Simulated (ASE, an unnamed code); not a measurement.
# Relaxing rock-salt CaO, displaced supercell (64 atoms)

How does rock-salt CaO, displaced supercell (64 atoms) relax, and what do bonds and levels look like afterwards?

Calculated with the unnamed code; Kohn-Sham DFT, PBE, PAW (set soft_2), plane waves.

This is a report of a sequence of runs, with most program output left out.

## Step 1: The structure

The cell holds 64 atoms: 32 Ca and 32 O. Cell: a = 9.622 Å, b = 9.622 Å, c = 9.622 Å, α = 90.0°, β = 90.0°, γ = 90.0°. It derives from CaO (rock-salt), repeated 2×2×2. Rock-salt CaO (a = 4.811 Å), 2 x 2 x 2 conventional cells; every coordinate displaced by a Gaussian of 0.05 Å.

Before any run, some limits are plain. Sampling is at Γ alone, for a cell whose shortest periodic width is 10 Å.

## Step 2: Single point at the start

The forces at the start show how far the geometry lies from a minimum of this functional.

The input, input.yaml:

```yaml
crystal:
  lattice:
    - [9.622, 0.0, 0.0]
    - [0.0, 9.622, 0.0]
    - [0.0, 0.0, 9.622]
  atoms:
    - { symbol: Ca, position: [0.00189, 0.00183, 0.00555] }
    - { symbol: O, position: [0.25333, 0.99435, 0.00183] }
    - { symbol: Ca, position: [0.00163, 0.23763, 0.24385] }
    - { symbol: O, position: [0.2419, 0.24336, 0.2458] }
    - { symbol: Ca, position: [0.25493, 0.00234, 0.24927] }
    - { symbol: O, position: [0.00213, 0.00122, 0.2513] }
    - { symbol: Ca, position: [0.25117, 0.24953, 0.99743] }
    - { symbol: O, position: [0.00072, 0.25071, 0.00036] }
[... 52 atom lines left out ...]
    - { symbol: Ca, position: [0.74813, 0.50355, 0.75223] }
    - { symbol: O, position: [0.50221, 0.49394, 0.74628] }
    - { symbol: Ca, position: [0.74586, 0.7497, 0.50566] }
    - { symbol: O, position: [0.50702, 0.74577, 0.50531] }
kpoints:
  mp_grid: { grid: [1, 1, 1] }
hamiltonian:
  xc: pbe
scf:
  occupations: { method: fermi_dirac, width: 0.05 }
output:
  forces: true
  stress: true
  populations: true
  dos:
    method: { smearing: { sigma: 0.08 } }
    de: 0.1
    projected: { site_lists: { Ca: [Ca], O: [O] } }
  eigenvalues: true
```

Started as:

```
$ dft run input.yaml --threads 4 --pin off --max-ram 8192MiB --backend cpu --events-out ev --progress --plain --runs-dir out
```

The job ended after 12 s (4 threads of Arm Neoverse V2, shared host; peak memory 1.1 GiB; 42 s of CPU time).

Read from the output:

```
free energy                                      : -76402.9280 eV
free energy per atom                             : -1193.7958 eV/atom
SCF cycles                                       : 8
pressure                                         : 2.957 GPa
r.m.s. force component                           : 0.41 eV/Å
longest force                                    : 1.395 eV/Å
Fermi energy                                     : 9.548 eV
gap (highest filled to lowest empty level) : 3.441 eV
spilling of the projection                       : 0.01965
```

The r.m.s. force component of 0.41 eV/Å and the pressure of 3.0 GPa set the starting point.

Length of the force by element:

```
element  coordination  atoms  mean length of the force (eV/Å)  spread  least  most
     Ca           all     32                            0.720   0.348  0.117  1.39
      O           all     32                            0.552   0.252  0.145  1.11
```

## Step 3: Cell and atoms relaxed

Cell and atoms are freed together, to release stress as well as forces.

input.yaml, the sections that differ from step 2:

```yaml
output:
  forces: true
relax:
  f_tol: 0.05
  max_steps: 200
  cell: {}
# crystal, kpoints, hamiltonian, scf: as in step 2
```

The job ended after 53 s (4 threads; peak memory 1.1 GiB; 3.3 min of CPU time).

Relaxation path:

```
step  energy less that of the first step (eV)  largest force component (eV/Å)  pressure (GPa)  volume (Å³)
   1                                   0.0000                          1.3417            2.96       890.83
   2                                  -0.7715                          0.8378           -0.28       913.04
   3                                  -1.5485                          0.0127            0.06       908.94
   4                                  -1.5477                          0.0006            0.00       909.47
  5*                                  -1.6189                          0.0006            0.11       909.47
   6                                  -1.6169                          0.0011            0.00       910.38
  7*                                  -1.6169                          0.0011            0.00       910.38
```

Relaxation steps marked * repeat the geometry before them on a plane-wave basis chosen anew for their cell, so energy and pressure can jump there.

```
     cell as run  before  after  change
           a (Å)   9.622  9.692  +0.7 %
           b (Å)   9.622  9.692  +0.7 %
           c (Å)   9.622  9.692  +0.7 %
volume (Å³/atom)   13.92  14.22  +2.2 %
```

The atoms that moved most (Å, as changes of fractional coordinates times the final cell):

```
atom      dx      dy      dz  length
 O40  -0.095  -0.103   0.001   0.140
Ca15   0.122   0.058  -0.004   0.135
Ca21  -0.031   0.129  -0.005   0.133
 O28  -0.072  -0.093  -0.060   0.132
 Ca3  -0.008   0.114   0.057   0.128
 O34  -0.001  -0.074   0.095   0.121
Ca51  -0.002   0.006   0.120   0.120
 O42   0.068  -0.094  -0.007   0.116
```

The relaxation changed the energy by -25.3 meV/atom, and atoms moved by 0.077 Å r.m.s., 0.14 Å at most.

## Step 4: Structure statistics after relaxation

Bonds before and after, by the cutoffs listed below:

```
pair  bonds before  bonds after  mean before (Å)  mean after (Å)  spread before (Å)  spread after (Å)
Ca-O           192          192            2.407           2.423              0.061             0.000
```

Density 3.27 g/cm³, 14.22 Å³ an atom.

Pair distribution functions g(r), in bins of 0.2 Å:

```
r (Å)  total  Ca-Ca   Ca-O    O-O
 2.40   5.75   0.00  11.55   0.00
 2.60   0.00   0.00   0.00   0.00
 2.80   0.00   0.00   0.00   0.00
 3.00   0.00   0.00   0.00   0.00
 3.20   0.00   0.00   0.00   0.00
 3.40   5.80  11.60   0.00  11.60
 3.60   0.00   0.00   0.00   0.00
 3.80   0.00   0.00   0.00   0.00
 4.00   0.00   0.00   0.00   0.00
 4.20   2.60   0.00   5.20   0.00
 4.40   0.00   0.00   0.00   0.00
 4.60   0.00   0.00   0.00   0.00
 4.80   1.46   2.92   0.00   2.92
 5.00   0.00   0.00   0.00   0.00
 5.20   0.00   0.00   0.00   0.00
 5.40   4.62   0.00   9.25   0.00
 5.60   0.00   0.00   0.00   0.00
 5.80   0.00   0.00   0.00   0.00
 6.00   3.87   7.75   0.00   7.75
 6.20   0.00   0.00   0.00   0.00
 6.40   0.00   0.00   0.00   0.00
 6.60   0.00   0.00   0.00   0.00
 6.80   1.44   2.88   0.00   2.88
 7.00   0.00   0.00   0.00   0.00
 7.20   3.21   0.00   6.40   0.00
 7.40   0.00   0.00   0.00   0.00
 7.60   2.31   4.61   0.00   4.61
 7.80   0.00   0.00   0.00   0.00
```

Bonds by pair of elements; cutoffs follow the first minimum of g(r), held within bounds set by covalent radii, and pairs that aren't listed don't count as bonded:

```
pair A-B  cutoff (Å)  bonds  mean length (Å)  spread (Å)  shortest (Å)  B about A  A about B
    Ca-O        2.83    192             2.42           0          2.42          6          6
```

How many atoms have how many bonded neighbours:

```
element  mean   6
     Ca     6  32
      O     6  32
```

Bond angles (no mean is given where the spread exceeds 20°):

```
  angle  count  mean (°)  spread (°)
Ca-O-Ca    480         -           -
 O-Ca-O    480         -           -
```

With the cutoffs above, all Ca atoms have 6 and all O atoms have 6 bonded neighbours.

## Step 5: Single point at the relaxed geometry

One more single point at the end of the walk gives the fuller output and checks the residual forces.

The input, input.yaml:

```yaml
crystal:
  lattice:
    - [9.69186, 2.0e-05, 2.0e-05]
    - [2.0e-05, 9.69187, -2.0e-05]
    - [2.0e-05, -2.0e-05, 9.69186]
  atoms:
    - { symbol: Ca, position: [0.00078, 0.99939, 0.99976] }
    - { symbol: O, position: [0.25078, 0.99938, 0.99976] }
    - { symbol: Ca, position: [0.00078, 0.24938, 0.24975] }
    - { symbol: O, position: [0.25078, 0.24938, 0.24976] }
    [... 54 atom lines left out ...]
    - { symbol: Ca, position: [0.50078, 0.74937, 0.74977] }
    - { symbol: O, position: [0.75078, 0.74937, 0.74976] }
    - { symbol: Ca, position: [0.75078, 0.49939, 0.74976] }
    - { symbol: O, position: [0.50078, 0.49938, 0.74976] }
    - { symbol: Ca, position: [0.75078, 0.74938, 0.49977] }
    - { symbol: O, position: [0.50079, 0.74937, 0.49976] }
kpoints:
  mp_grid: { grid: [1, 1, 1] }
hamiltonian:
  xc: pbe
scf:
  occupations: { method: fermi_dirac, width: 0.05 }
output:
  forces: true
  stress: true
  populations: true
  dos:
    method: { smearing: { sigma: 0.08 } }
    de: 0.1
    projected: { site_lists: { Ca: [Ca], O: [O] } }
  eigenvalues: true
  write_density: true
  write_potential: true
  volumetric_format: npy
```

The job ended after 13 s (4 threads; peak memory 1.1 GiB).

The program notes that the atoms just miss a symmetry operation.

Numbers from this run:

| Property | Result |
| --- | --- |
| free energy | -76404.5450 eV |
| free energy per atom | -1193.8210 eV/atom |
| SCF cycles | 7 |
| pressure | 0.004996 GPa |
| r.m.s. force component | 0.00038 eV/Å |
| longest force | 0.00144 eV/Å |
| Fermi energy | 9.279 eV |
| gap (highest filled to lowest empty level) | 3.596 eV |
| spilling of the projection | 0.01949 |

Density of states as counts of states in windows of 1 eV (from the Fermi level), total and the larger projections:

```
from (eV)  to (eV)  total    O p  Ca s   O s
      -18      -17    7.2    0.0   0.8   6.4
      -17      -16   56.8    0.0   2.5  48.5
      -16       -5    0.0    0.0   0.0   0.0
       -5       -4    8.1    6.1   1.8   0.0
       -4       -3   60.4   51.6   5.2   0.4
       -3       -2  117.2  109.2   0.1   0.0
       -2       -1    6.3    6.2   0.0   0.0
       -1        1    0.0    0.0   0.0   0.0
        1        2    6.0    0.0   0.0   0.0
        2        3   14.0    0.0   1.4   0.6
        3        4    0.0    0.0   0.0   0.0
        4        5   67.0    3.3   7.5   1.6
```

The curve was stored every 0.10 eV, coarse against its broadening of 0.08 eV, so these counts are rough.

Between -26 and -18 eV lie 192 more states.

The stored curve holds about 448 of the 512 electrons; the rest, give or take the few that broadening carries across the Fermi level, lie in deeper levels below its range.

The levels nearest the highest filled one (over half full), pooled over k-points and spins:

```
level less the highest filled one (eV)  occupation
                                -0.299           2
                                -0.299           2
                                -0.299           2
                                     0           2
                                     0           2
                                     0           2
                                  3.60           0
                                  3.60           0
                                  3.60           0
                                  4.49           0
                                  4.63           0
                                  4.63           0
```

Electrostatic potential energy in the ac plane at fractional y = 0.249, with atoms of Ca and O within 0.2 Å of it. With pseudopotentials it is smooth inside the atoms' cores, unlike the true potential.

Ten even steps from '_' (-55 eV) to '@' (11 eV), each cell a mean:
```
--++@@@@%%==____--##@@@@**--==##@@%%**::__..**%%@@%%==
%%@@@@@@@@##++++##%%@@@@@@%%%%@@@@@@%%**++**%%@@@@@@%%
@@@@@@@@@@@@@@%%@@@@@@@@@@@@@@@@@@@@@@@@%%@@@@@@@@@@@@
##%%@@@@@@@@@@@@@@@@@@@@%%####%%@@@@@@@@@@@@@@@@@@%%##
::==##@@@@%%++++%%@@@@##++::--**%%@@@@##++**@@@@%%**--
__..**@@@@**::::++@@@@**::____==%%@@%%==..--%%@@%%==__
__::**@@@@##----**@@@@##--__..==%%@@@@++--==%%@@%%++..
++**%%@@@@@@%%%%@@@@@@%%**++++##@@@@@@@@%%%%@@@@@@##++
%%@@@@@@@@@@@@@@@@@@@@@@@@%%%%@@@@@@@@@@@@@@@@@@@@@@@@
@@@@@@@@@@%%####%%@@@@@@@@@@@@@@@@@@@@%%##%%%%@@@@@@@@
++##@@@@%%++----++%%@@@@##++**@@@@@@##==::--##@@@@@@**
..==@@@@##--____::##@@@@++::::##@@%%++..____++%%@@##--
--++@@@@%%==..__--##@@@@**--==##@@@@**::__..**%%@@%%==
%%@@@@@@@@##++++##%%@@@@@@%%%%@@@@@@%%**++**%%@@@@@@%%
@@@@@@@@@@@@%%%%@@@@@@@@@@@@@@@@@@@@@@@@%%@@@@@@@@@@@@
##%%@@@@@@@@@@@@@@@@@@@@%%####%%@@@@@@@@@@@@@@@@@@%%##
::==##@@@@%%++++%%@@@@##++::--**%%@@@@##++**@@@@%%**--
__..**@@@@**::::++@@@@**::____==%%@@%%==..--%%@@%%==__
__::**@@@@##----**@@@@##--__..==%%@@@@++--==%%@@%%++..
++**%%@@@@@@%%%%@@@@@@%%**++++##@@@@@@@@%%@@@@@@@@##++
%%@@@@@@@@@@@@@@@@@@@@@@@@%%@@@@@@@@@@@@@@@@@@@@@@@@@@
@@@@@@@@@@%%####%%@@@@@@@@@@@@@@@@@@@@%%##%%@@@@@@@@@@
++##@@@@%%++--::++%%@@@@%%++**@@@@@@##==::--##@@@@@@**
..==@@@@##--____::##@@@@==..::**@@%%++..____++%%@@##--
```
Columns run along a (9.7 Å; values clipped at the 3rd and 97th percentile), rows up along c (9.7 Å). Atoms in or near the plane, at fractional coordinates: Ca at (0.00, 0.25), O at (0.25, 0.25), Ca at (0.25, 0.00), O at (0.00, 0.00), Ca at (0.00, 0.75), O at (0.25, 0.75), Ca at (0.25, 0.50), O at (0.00, 0.50), Ca at (0.50, 0.25), O at (0.75, 0.25), Ca at (0.75, 0.00), O at (0.50, 0.00), Ca at (0.50, 0.75), O at (0.75, 0.75) and more.

Valence density in the ac plane at fractional y = 0.249, with atoms of Ca and O within 0.2 Å of it. It is the smooth field of the valence electrons, not physical close to the nuclei.

Values in e/Å³, 13 rows by 16 columns, each cell a mean:
```
2.9 0.6 0.3 2.4 3.3 0.8 0.3 2.0 2.9 0.6 0.3 2.5 3.3 0.7 0.3 2.0
0.4 0.1 0.1 0.3 0.4 0.1 0.1 0.3 0.4 0.1 0.1 0.3 0.4 0.1 0.1 0.3
3.4 0.7 0.3 2.0 2.9 0.6 0.3 2.5 3.4 0.8 0.3 2.0 2.9 0.6 0.3 2.5
4.6 1.0 0.4 2.9 4.2 0.8 0.5 3.4 4.5 1.1 0.4 2.9 4.2 0.8 0.4 3.4
0.5 0.2 0.1 0.3 0.4 0.2 0.1 0.4 0.5 0.2 0.1 0.3 0.4 0.2 0.1 0.4
1.8 0.4 0.2 1.6 2.2 0.5 0.2 1.2 1.7 0.4 0.2 1.6 2.2 0.5 0.2 1.2
5.1 0.9 0.5 3.9 5.2 1.2 0.4 3.4 5.0 0.9 0.5 3.9 5.2 1.2 0.4 3.4
0.9 0.2 0.1 0.8 1.1 0.3 0.2 0.6 0.9 0.3 0.1 0.8 1.1 0.3 0.1 0.6
1.1 0.3 0.2 0.6 0.8 0.2 0.1 0.8 1.1 0.3 0.2 0.6 0.8 0.2 0.1 0.8
5.4 1.2 0.4 3.5 5.1 0.9 0.5 4.0 5.3 1.3 0.4 3.5 5.1 0.9 0.5 4.0
2.1 0.5 0.2 1.2 1.7 0.4 0.2 1.5 2.1 0.5 0.2 1.2 1.7 0.4 0.2 1.5
0.5 0.2 0.1 0.4 0.6 0.2 0.1 0.4 0.5 0.2 0.1 0.4 0.6 0.2 0.1 0.4
4.3 0.8 0.4 3.4 4.6 1.1 0.4 2.9 4.2 0.8 0.4 3.4 4.6 1.0 0.4 2.9
```
Columns run along a (9.7 Å), rows up along c (9.7 Å). Atoms in or near the plane, at fractional coordinates: Ca at (0.00, 0.25), O at (0.25, 0.25), Ca at (0.25, 0.00), O at (0.00, 0.00), Ca at (0.00, 0.75), O at (0.25, 0.75), Ca at (0.25, 0.50), O at (0.00, 0.50), Ca at (0.50, 0.25), O at (0.75, 0.25), Ca at (0.75, 0.00), O at (0.50, 0.00), Ca at (0.50, 0.75), O at (0.75, 0.75) and more.

The surroundings of O58, picked at random, nearest first, numbered as they follow in the input and with coordinates relative to it.

```
atom      x      y      z  distance (Å)  bonds
 O58   0.00   0.00   0.00          0.00      6
Ca25   2.42   0.00   0.00          2.42      6
Ca57  -2.42   0.00   0.00          2.42      6
Ca61   0.00   0.00   2.42          2.42      6
Ca53   0.00   0.00  -2.42          2.42      6
Ca63   0.00   2.42   0.00          2.42      6
Ca47   0.00  -2.42   0.00          2.42      6
 O64  -2.42   2.42   0.00          3.43      6
```

The column of bonds counts only the pairs Ca-O within 2.83 Å; other neighbours, such as metal atoms beside each other in a compound, aren't counted, and periodic images can show an atom twice.

## Step 6: What came out

```
energy change in the relaxation                  : -25.27 meV/atom
r.m.s. displacement                              : 0.077 Å
largest displacement                             : 0.14 Å
free energy per atom                             : -1193.8210 eV/atom
density                                          : 3.273 g/cm³
pressure                                         : 0.004996 GPa
r.m.s. force component                           : 0.00038 eV/Å
gap (highest filled to lowest empty level) : 3.596 eV
wall time of the 3 DFT runs                      : 78 s
```

In words: Relaxation lowers the energy by 25.3 meV/atom and moves atoms by 0.077 Å r.m.s.; the r.m.s. force component goes from 0.41 to 3.8e-4 eV/Å, the pressure goes from 3.0 to 0.0050 GPa, and the gap from 3.44 to 3.60 eV. Displacements are taken in the final cell, so they leave out its strain. By the final cutoffs no bond was broken or made. The r.m.s. move is of the size of the random displacements put into the start (0.087 Å r.m.s. in three dimensions). The cell grew by 2.2 % in volume. From the first step to the last the energy fell by 1.617 eV, across changes of basis, and the largest move was 0.14 Å (O40). Judged within 0.08 Å, the space group went from P1 to Fm-3m. The Ca-O bonds go from 2.407 Å (spread 0.061) to 2.423 Å (spread 0.000). With the cutoffs above, all Ca atoms have 6 and all O atoms have 6 bonded neighbours. Between filled and empty levels lie 3.60 eV at Γ alone; the mesh holds the band edges only if they fold onto it, so the gap at this level can be narrower or closed, while semilocal functionals tend to narrow gaps against experiment.

[Logs are printed without paths, hosts, clocks, repeated set-up lines and the standing remarks that a program may print on its own settings, such as how far it seeks lower states.]

[Hosts, paths, dates, database ids (printed as entryN), source tags and the programs' standing remarks are cut or masked in the printed files.]
